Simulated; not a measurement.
# Lattice dynamics of Mo2NO2 monolayer

Wanted: phonon frequencies of Mo2NO2 monolayer and what follows from them.

Method: DFT PBEsol, scalar-relativistic, plane waves, PAW.

## Step 1: The structure

The cell holds 5 atoms: 1 N, 2 Mo and 2 O. Its edges and angles: a = 2.950 Å, b = 2.950 Å, c = 20.000 Å, α = 90.0°, β = 90.0°, γ = 120.0°. Vacuum lies along c.

## Step 2: Rough relaxation

A rough relaxation comes first, because large forces or stress need no tight tolerances yet.

The program solves this slab on a cell height of its own, 32.6 Å, in place of the one typed.

Contents of input.yaml:

```yaml
crystal:
  lattice:
    - [2.95, 0.0, 0.0]
    - [-1.475, 2.55477, 0.0]
    - [0.0, 0.0, 20.0]
  atoms:
    - { symbol: "N", position: [0.0, 0.0, 0.5] }
    - { symbol: Mo, position: [0.333333, 0.666667, 0.56] }
    - { symbol: Mo, position: [0.666667, 0.333333, 0.44] }
    - { symbol: O, position: [0.666667, 0.333333, 0.61] }
    - { symbol: O, position: [0.333333, 0.666667, 0.39] }
  periodic: [true, true, false]
kpoints:
  mp_grid: { grid: [9, 9, 1] }
hamiltonian:
  xc: pbesol
scf:
  occupations: { method: gaussian, width: 0.1 }
output:
  forces: true
  stress: true
  eigenvalues: true
relax:
  adjacent_minimum: "off"
  f_tol: 0.05
  max_steps: 80
  cell: { stress_2d_tol: 0.02 }
```

Launch:

```
$ dft run input.yaml --threads 8 --pin off --max-ram 14336MiB --backend cpu --events-out ev --progress --plain --runs-dir out
```

Numbers of over 12 decimals in the logs are rounded to 6 here.

The program printed:

```text
[...]
cell:  # Å, volume = 275.8482 Å³
    - [3.125798, 0, 0]
    - [-1.562899, 2.707021, 0]
    - [0, 0, 32.6]
  atoms:
    - { symbol: N, position: [0, 0, 0.306748] }
    - { symbol: Mo, position: [0.333333, 0.666667, 0.338563] }
    - { symbol: Mo, position: [0.666667, 0.333333, 0.274934] }
    - { symbol: O, position: [0.666667, 0.333333, 0.370090] }
    - { symbol: O, position: [0.333333, 0.666667, 0.243406] }
[key lines of the parts left out:]
SCF converged after 8 iterations
Free energy (F): -11295.777328 eV
Fermi energy:    -6.074965 eV
P = ½ c Tr σ = 0.0078 N/m
```

Run time: 12 s. Hardware: 8 threads of Arm Neoverse V2, shared host; peak memory 0.8 GiB.

This run has no spin polarisation although its electron count is odd.

The steps of the relaxation:

```
step  energy less that of the first step (eV)  largest force component (eV/Å)  volume (Å³)
   1                                   0.0000                          2.3679       245.69
   2                                  -0.3850                          1.0657       257.30
   3                                  -0.6959                          1.3400       272.29
   4                                  -0.6763                          0.9709       285.26
   5                                  -0.7921                          0.2526       275.12
   6                                  -0.7955                          0.0362       274.42
  7*                                  -0.8439                          0.0343       274.42
   8                                  -0.8444                          0.0058       275.78
   9                                  -0.8443                          0.0008       275.85
 10*                                  -0.8455                          0.0007       275.85
```

Relaxation steps marked * repeat the geometry before them on a plane-wave basis chosen anew for their cell, so energy and pressure can jump there. Relaxation step 4 was tried and not accepted.

The run keeps the 12 symmetry operations that it works with, so distortions that break them were not tested.

```
cell as run  before  after  change
      a (Å)   2.950  3.126  +6.0 %
      b (Å)   2.950  3.126  +6.0 %
```

The atoms that moved most (Å, along periodic axes as changes of fractional coordinates times the final cell, across vacuum about the mean position):

```
atom     dx     dy      dz  length
 Mo3  0.000  0.000   0.163   0.163
 Mo2  0.000  0.000  -0.163   0.163
  O4  0.000  0.000  -0.135   0.135
  O5  0.000  0.000   0.135   0.135
```

The relaxed structure:

```xyz
5
Lattice="3.1258 0.0000 0.0000 -1.5629 2.7070 0.0000 0.0000 0.0000 32.6000" Properties=species:S:1:pos:R:3
N     0.0000    0.0000   10.0000
Mo    0.0000    1.8047   11.0372
Mo    1.5629    0.9023    8.9628
O     1.5629    0.9023   12.0649
O     0.0000    1.8047    7.9351
```

This step gave:

| Property | Result |
| --- | --- |
| gap on the k-mesh | 0 eV |
| area per atom | 1.692 Å² |

The relaxation ends with a largest force component of 7.3e-4 eV/Å.

## Step 3: Bringing the structure to rest

The cell and atoms are relaxed, since residual forces and stress would shift the frequencies.

Contents of input.yaml:

```yaml
crystal:
  lattice:
    - [3.1257984499, 0.0, 0.0]
    - [-1.562899225, 2.7070208647, 0.0]
    - [0.0, 0.0, 32.6]
  atoms:
    - { symbol: "N", position: [0.0, 0.0, 0.3067484663] }
    - { symbol: Mo, position: [0.3333333333, 0.6666666667, 0.3385629409] }
    - { symbol: Mo, position: [0.6666666667, 0.3333333333, 0.2749339916] }
    - { symbol: O, position: [0.6666666667, 0.3333333333, 0.3700904651] }
    - { symbol: O, position: [0.3333333333, 0.6666666667, 0.2434064674] }
  periodic: [true, true, false]
kpoints:
  mp_grid: { grid: [15, 15, 1] }
hamiltonian:
  xc: pbesol
scf:
  occupations: { method: gaussian, width: 0.1 }
output:
  forces: true
  stress: true
  eigenvalues: true
  write_density: true
  write_potential: true
  elf: true
  volumetric_format: npy
relax:
  adjacent_minimum: "off"
  f_tol: 0.005
  max_steps: 80
  cell: { stress_2d_tol: 0.02 }
```

The program printed:

```text
[...]
Crystal: 5 atoms, lattice volume = 275.848 Å³
Basis set: ecut = 420 eV, 5353 PW (Γ), exchange–correlation on 48×48×450 points (8 copies of the dense FFT grid, shifted against one another)
Bands: 28, of which v1, the nominal top of the filled ones, is band 23 counted from 1 (22 counted from 0)
Symmetry: 12 space group operations
[...]
k-points: 27 of 225
[...]
SCF iter   1: F=—  HF=-11295.781474 eV  |F-HF|=—  |Δ(HF+E_count)|=         —  Δρ=6.13e-3  dr2=8.27e-2  ethr=1.77e-3  ⟨swp⟩=14.1  Hψ=6061  notcnv=0
[...]
SCF iter   8: F=-11295.768282 eV  HF=-11295.768282 eV  |F-HF|=1.78e-8  |Δ(HF+E_count)|=   9.24e-8  Δρ=3.67e-7  dr2=2.29e-10  ethr=6.27e-12  ⟨swp⟩=11.9  Hψ=7421  notcnv=0
SCF 1 converged in 8 iterations: F = -11295.768282 eV  dr2 = 2.29e-10
[...]
relax step   1: F+E_penalty+E_count = -11295.76828154 eV  Δ(F+E_penalty+E_count) = +0.000e0 eV  max|allowed force component| = 2.308e-2 eV/Å  Δτ_max = 0.0000 Å  P = +0.131 N/m  Ω = 275.848 Å³  fix = [c, alpha, beta]  reactions: c +0.000 N/m  (8 SCF iters, dr2 threshold 1.00e-7 eV, accepted)
Crystal: 5 atoms, lattice volume = 276.181 Å³
[...]
SCF iter   5: F=-11295.768036 eV  HF=-11295.768036 eV  |F-HF|=9.79e-8  |Δ(HF+E_count)|=   8.74e-8  Δρ=1.40e-6  dr2=3.59e-9  ethr=7.40e-11  ⟨swp⟩=20.4  Hψ=9325  notcnv=0
SCF 2 converged in 5 iterations: F = -11295.768036 eV  dr2 = 3.59e-9
relax step   2: F+E_penalty+E_count = -11295.76803616 eV  Δ(F+E_penalty+E_count) = +2.454e-4 eV  max|allowed force component| = 1.774e-2 eV/Å  Δτ_max = 0.0030 Å  P = -0.013 N/m  Ω = 276.181 Å³  energy of the carried Pulay correction = -2.589e-4 eV  fix = [c, alpha, beta]  reactions: c -0.000 N/m  (5 SCF iters, dr2 threshold 3.33e-8 eV, accepted)
Crystal: 5 atoms, lattice volume = 276.061 Å³
[...]
SCF iter   4: F=-11295.768163 eV  HF=-11295.768163 eV  |F-HF|=4.89e-8  |Δ(HF+E_count)|=   1.06e-8  Δρ=2.83e-6  dr2=1.48e-8  ethr=4.37e-11  ⟨swp⟩=17.5  Hψ=9416  notcnv=0
SCF 3 converged in 4 iterations: F = -11295.768163 eV  dr2 = 1.48e-8
relax step   3: F+E_penalty+E_count = -11295.76816339 eV  Δ(F+E_penalty+E_count) = -1.272e-4 eV  max|allowed force component| = 1.205e-3 eV/Å  Δτ_max = 0.0016 Å  P = +0.010 N/m  Ω = 276.061 Å³  energy of the carried Pulay correction = -1.655e-4 eV  fix = [c, alpha, beta]  reactions: c +0.000 N/m  (4 SCF iters, dr2 threshold 1.97e-8 eV, accepted)
[...]
SCF iter   1: F=—  HF=-11295.768355 eV  |F-HF|=—  |Δ(HF+E_count)|=         —  Δρ=1.22e-5  dr2=2.53e-8  ethr=3.44e-7  ⟨swp⟩=6.8  Hψ=10063  notcnv=0
eigensolver tolerance schedule: the retry pair's looser diagonalisation over-reported the residual by 6113.71 of it (diagonalisation noise at 2.11 of the residual, at the tolerance the schedule requests for it); recorded, not acted on — ethr = c·dr2/N_el stays at c = 1.0e-1
SCF iter   2: F=—  HF=-11295.768311 eV  |F-HF|=—  |Δ(HF+E_count)|=   4.37e-5  Δρ=2.62e-6  dr2=2.75e-8  ethr=5.63e-11  ⟨swp⟩=6.6  Hψ=3476  notcnv=0
[...]
SCF iter   6: F=-11295.768311 eV  HF=-11295.768311 eV  |F-HF|=5.91e-9  |Δ(HF+E_count)|=   7.32e-8  Δρ=2.56e-8  dr2=9.65e-13  ethr=1.00e-12  ⟨swp⟩=17.1  Hψ=6342  notcnv=0
SCF 4 converged in 6 iterations: F = -11295.768311 eV  dr2 = 9.65e-13
relax step   4: F+E_penalty+E_count = -11295.76831132 eV  Δ(F+E_penalty+E_count) = -1.479e-4 eV  max|allowed force component| = 1.123e-3 eV/Å  Δτ_max = 0.0000 Å  P = +0.013 N/m  Ω = 276.061 Å³  fix = [c, alpha, beta]  reactions: c +0.000 N/m  stress off target by 1.34e-2 N/m on what of the cell is left free  SCF on the basis re-selected at this cell (its energy is not comparable with the rows above)  (6 SCF iters)
[...]
WARN: The output density's exchange-correlation potential varies sharply where the density is thin. Do not read a vacuum level from v_tot or v_xc, or from such a field of the output density. On a cell that repeats whose density bears no net charge and no dipole along the vacuum's axis use v_es (v_loc + v_h of the components); under efield.dipole_correction with no amplitude use v_es + v_field, which holds any externa [...]
SCF converged after 6 iterations
Free energy (F): -11295.768311 eV
[...]
Internal energy: -11295.755916 eV  (E = F + TS)
E sigma→0 (E₀):  -11295.762113 eV
Entropy (-TS):   -0.012396 eV (-2.479 meV/atom)
Fermi energy:    -6.094654 eV
[...]
--- Forces (eV/Å), atoms counted from 1 ---
  atom   1  N      0.00000000     0.00000000     0.00000000
  atom   2  Mo     0.00000000    -0.00000000    -0.00016020
  atom   3  Mo    -0.00000000     0.00000000     0.00016020
  atom   4  O      0.00000000    -0.00000000     0.00112299
  atom   5  O     -0.00000000     0.00000000    -0.00112299
  max |Σ_I F_I| component: 1.85e-17 eV/Å
--- 2D stress c σ (N/m, compression-positive) ---
        0.013391      -0.000000      -0.000000
        0.000000       0.013391       0.000000
       -0.000000       0.000000       0.000000
  P = ½ c Tr σ = 0.0134 N/m
--- Band table (eV; the first three rows and the last of 27) ---
  k-point 0: bands = [... 19 lower, -9.1691, -8.6692, -8.6692, -6.4178, -5.3385, -5.3385, -4.4364, -3.4724, ... 1 higher]
  k-point 1: bands = [... 19 lower, -9.0584, -8.2908, -8.2524, -6.5581, -5.3023, -5.1710, -4.4167, -3.5542, ... 1 higher]
  k-point 2: bands = [... 19 lower, -8.9553, -7.9897, -7.7164, -6.6322, -5.1579, -4.9194, -4.3643, -3.6435, ... 1 higher]
  k-point 26: bands = [... 19 lower, -10.2406, -6.9653, -6.9653, -6.8172, -4.4841, -4.4841, -3.8411, -2.1225, ... 1 higher]
--- Relaxed structure (3 steps of the walk, 3 accepted, 1 SCFs on fresh bases) ---
[...]
cell:  # Å, volume = 276.0611 Å³
    - [3.127005, 2.8878683329045524e-11, 0]
    - [-1.563502, 2.708065, 0]
    - [0, 0, 32.6]
  atoms:
    - { symbol: N, position: [0, 0, 0.30674846626] }
    - { symbol: Mo, position: [0.333333, 0.666667, 0.338533] }
    - { symbol: Mo, position: [0.666667, 0.333333, 0.274964] }
    - { symbol: O, position: [0.666667, 0.333333, 0.370049] }
    - { symbol: O, position: [0.333333, 0.666667, 0.243448] }
```

It took 10 s on 8 threads; peak memory 0.92 GiB.

Little changed from the start: no atom moved by 0.005 Å and no cell edge by 0.1 %.

This step gave:

```
area per atom : 1.694 Å²
```

Electrostatic potential energy in the ac plane at fractional y = 0.333, with atoms of Mo and O within 0.2 Å of it. With pseudopotentials it is smooth inside the atoms' cores, unlike the true potential.

Ten even steps from '0' (-36 eV) to '9' (0 eV), each cell a mean:
```
9999999999999999
9999999999999999
9999999999999999
9999999999999999
9999999999999999
9999999999999999
9999999999999999
9999999999999999
9999999999999999
9999999999999999
9999999999999999
9999999999999999
9999999999999999
9999999999999999
9999999876555689
6544456644333467
6666666554444556
5778764100000002
9999999888888889
9999999999999999
9999999999999999
9999999999999999
9999999999999999
9999999999999999
```
Columns run along a (3.1 Å; values clipped at the 3rd and 97th percentile), rows up along c (32.6 Å). Atoms in or near the plane, at fractional coordinates: Mo at (0.67, 0.27), O at (0.67, 0.37).

ELF in the ac plane at fractional y = 0.333, with atoms of Mo and O within 0.2 Å of it. It is the smooth field of the valence electrons, not physical close to the nuclei.

Ten even steps from '_' (0.00) to '@' (0.71), each cell a mean:
```
________________________________
________________________________
________________________________
________________________________
________________________________
________________________________
________________________________
________________________________
________________________________
________________________________
________________________________
________________________________
________________________________
__________________........______
--..______::++%%@@@@@@@@@@@@%%**
::::------::==**######**####**==
====++++====------==++++====----
::--====--::--**%%@@%%%%@@@@##==
==++******==--................::
________________________________
________________________________
________________________________
________________________________
________________________________
```
Columns run along a (3.1 Å), rows up along c (32.6 Å). Atoms in or near the plane, at fractional coordinates: Mo at (0.67, 0.27), O at (0.67, 0.37).

Valence density in the ac plane at fractional y = 0.333, with atoms of Mo and O within 0.2 Å of it. It is the smooth field of the valence electrons, not physical close to the nuclei.

Ten steps, logarithmic in the rise over the least value, from '0' (0.0 e/Å³) to '9' (5.2 e/Å³), each cell a mean:
```
0000000000000000
0000000000000000
0000000000000000
0000000000000000
0000000000000000
0000000000000000
0000000000000000
0000000000000000
0000000000000000
0000000000000000
0000000000000000
0000000000000000
0000000000000000
0000000000000000
2111123467887643
4555555568888765
5555555556676655
4444445789999976
2333332222222222
0000000000000000
0000000000000000
0000000000000000
0000000000000000
0000000000000000
```
Columns run along a (3.1 Å), rows up along c (32.6 Å). Atoms in or near the plane, at fractional coordinates: Mo at (0.67, 0.27), O at (0.67, 0.37).

## Step 4: Tight relaxation

Phonons need a cell at rest on their own settings, so the relaxation is repeated with tight tolerances on forces and stress, using the mesh and the filling of the phonon run that follows.

Contents of input.yaml:

```yaml
crystal:
  lattice:
    - [3.1270045418, 0.0, 0.0]
    - [-1.5635022709, 2.708065371, 0.0]
    - [0.0, 0.0, 32.6]
  atoms:
    - { symbol: "N", position: [0.0, 0.0, 0.3067484663] }
    - { symbol: Mo, position: [0.3333333333, 0.6666666667, 0.3385327884] }
    - { symbol: Mo, position: [0.6666666667, 0.3333333333, 0.2749641441] }
    - { symbol: O, position: [0.6666666667, 0.3333333333, 0.3700494231] }
    - { symbol: O, position: [0.3333333333, 0.6666666667, 0.2434475094] }
  periodic: [true, true, false]
kpoints:
  mp_grid: { grid: [18, 18, 1] }
hamiltonian:
  xc: pbesol
scf:
  occupations: { method: methfessel_paxton, width: 0.15 }
output:
  forces: true
  stress: true
  eigenvalues: true
  write_density: true
  write_potential: true
  elf: true
  volumetric_format: npy
relax:
  adjacent_minimum: "off"
  f_tol: 0.001
  max_steps: 60
  cell: { stress_2d_tol: 0.002 }
```

The program printed:

```text
[...]
Crystal: 5 atoms, lattice volume = 276.061 Å³
Basis set: ecut = 420 eV, 5353 PW (Γ), exchange–correlation on 48×48×450 points (8 copies of the dense FFT grid, shifted against one another)
Bands: 28, of which v1, the nominal top of the filled ones, is band 23 counted from 1 (22 counted from 0)
Symmetry: 12 space group operations
[...]
k-points: 37 of 324
[...]
cell:  # Å, volume = 276.1971 Å³
    - [3.127774, 0.0, 0]
    - [-1.563887, 2.708732, 0]
    - [0, 0, 32.6]
  atoms:
    - { symbol: N, position: [0, 0, 0.30674846626] }
    - { symbol: Mo, position: [0.333333, 0.666667, 0.338519] }
    - { symbol: Mo, position: [0.666667, 0.333333, 0.274978] }
    - { symbol: O, position: [0.666667, 0.333333, 0.370008] }
    - { symbol: O, position: [0.333333, 0.666667, 0.243489] }
[key lines of the parts left out:]
SCF converged after 10 iterations
Free energy (F): -11295.760748 eV
Fermi energy:    -6.084561 eV
P = ½ c Tr σ = 0.0002 N/m
```

Elapsed: 23 s, on 8 threads; peak memory 0.94 GiB; 2.9 min of CPU time.

Little changed from the start: no atom moved by 0.005 Å and no cell edge by 0.1 %.

ELF in the ac plane at fractional y = 0.333, with atoms of Mo and O within 0.2 Å of it. It is the smooth field of the valence electrons, not physical close to the nuclei.

Ten even steps from '_' (0.00) to '@' (0.71), each cell a mean:
```
________________________________
________________________________
________________________________
________________________________
________________________________
________________________________
________________________________
________________________________
________________________________
________________________________
________________________________
________________________________
________________________________
__________________........______
--..______::++%%@@@@@@@@@@@@%%**
::::------::==**######**####**==
====++++====------==++++====----
::--====--::--**%%@@%%%%@@@@##==
==++******==--................::
________________________________
________________________________
________________________________
________________________________
________________________________
```
Columns run along a (3.1 Å), rows up along c (32.6 Å). Atoms in or near the plane, at fractional coordinates: Mo at (0.67, 0.27), O at (0.67, 0.37).

Valence density in the ac plane at fractional y = 0.333, with atoms of Mo and O within 0.2 Å of it. It is the smooth field of the valence electrons, not physical close to the nuclei.

Ten steps, logarithmic in the rise over the least value, from '0' (0.0 e/Å³) to '9' (5.2 e/Å³), each cell a mean:
```
0000000000000000
0000000000000000
0000000000000000
0000000000000000
0000000000000000
0000000000000000
0000000000000000
0000000000000000
0000000000000000
0000000000000000
0000000000000000
0000000000000000
0000000000000000
0000000000000000
2111123467887643
4555555568888765
5555555556676655
4444445789999976
2333332222222222
0000000000000000
0000000000000000
0000000000000000
0000000000000000
0000000000000000
```
Columns run along a (3.1 Å), rows up along c (32.6 Å). Atoms in or near the plane, at fractional coordinates: Mo at (0.67, 0.27), O at (0.67, 0.37).

Electrostatic potential energy in the ac plane at fractional y = 0.333, with atoms of Mo and O within 0.2 Å of it. With pseudopotentials it is smooth inside the atoms' cores, unlike the true potential.

Values in eV, 24 rows by 16 columns, each cell a mean:
```
  0   0   0   0   0   0   0   0   0   0   0   0   0   0   0   0
  0   0   0   0   0   0   0   0   0   0   0   0   0   0   0   0
  0   0   0   0   0   0   0   0   0   0   0   0   0   0   0   0
  0   0   0   0   0   0   0   0   0   0   0   0   0   0   0   0
  0   0   0   0   0   0   0   0   0   0   0   0   0   0   0   0
  0   0   0   0   0   0   0   0   0   0   0   0   0   0   0   0
  0   0   0   0   0   0   0   0   0   0   0   0   0   0   0   0
  0   0   0   0   0   0   0   0   0   0   0   0   0   0   0   0
  0   0   0   0   0   0   0   0   0   0   0   0   0   0   0   0
  0   0   0   0   0   0   0   0   0   0   0   0   0   0   0   0
  0   0   0   0   0   0   0   0   0   0   0   0   0   0   0   0
  0   0   0   0   0   0   0   0   0   0   0   0   0   0   0   0
  0   0   0   0   0   0   0   0   0   0   0   0   0   0   0   0
  0   0   0   0   0   0   0   0   0   0   0   0   0   0   0   0
 -2  -2  -2  -2  -2  -2  -2  -4 -10 -14 -16 -16 -15 -12  -5  -2
-13 -17 -20 -20 -18 -15 -12 -12 -18 -21 -22 -22 -22 -19 -13 -10
-12 -12 -14 -14 -13 -12 -12 -14 -17 -18 -19 -20 -19 -17 -15 -13
-14  -9  -7  -7  -8 -12 -21 -31 -34 -36 -36 -36 -36 -35 -33 -26
 -2  -2  -2  -2  -2  -2  -3  -4  -5  -6  -7  -7  -6  -5  -4  -3
  0   0   0   0   0   0   0   0   0   0   0   0   0   0   0   0
  0   0   0   0   0   0   0   0   0   0   0   0   0   0   0   0
  0   0   0   0   0   0   0   0   0   0   0   0   0   0   0   0
  0   0   0   0   0   0   0   0   0   0   0   0   0   0   0   0
  0   0   0   0   0   0   0   0   0   0   0   0   0   0   0   0
```
Columns run along a (3.1 Å; values clipped at the 3rd and 97th percentile), rows up along c (32.6 Å). Atoms in or near the plane, at fractional coordinates: Mo at (0.67, 0.27), O at (0.67, 0.37).

The largest force component left is 0.0079 meV/Å, within the tolerances set.

(Part 1 of 3 ends here.)

[Logs are printed without paths, hosts, clocks, repeated set-up lines and the standing remarks that a program may print on its own settings, such as how far it seeks lower states.]

[Hosts, paths, dates, database ids (printed as entryN), source tags and the programs' standing remarks are cut or masked in the printed files.]
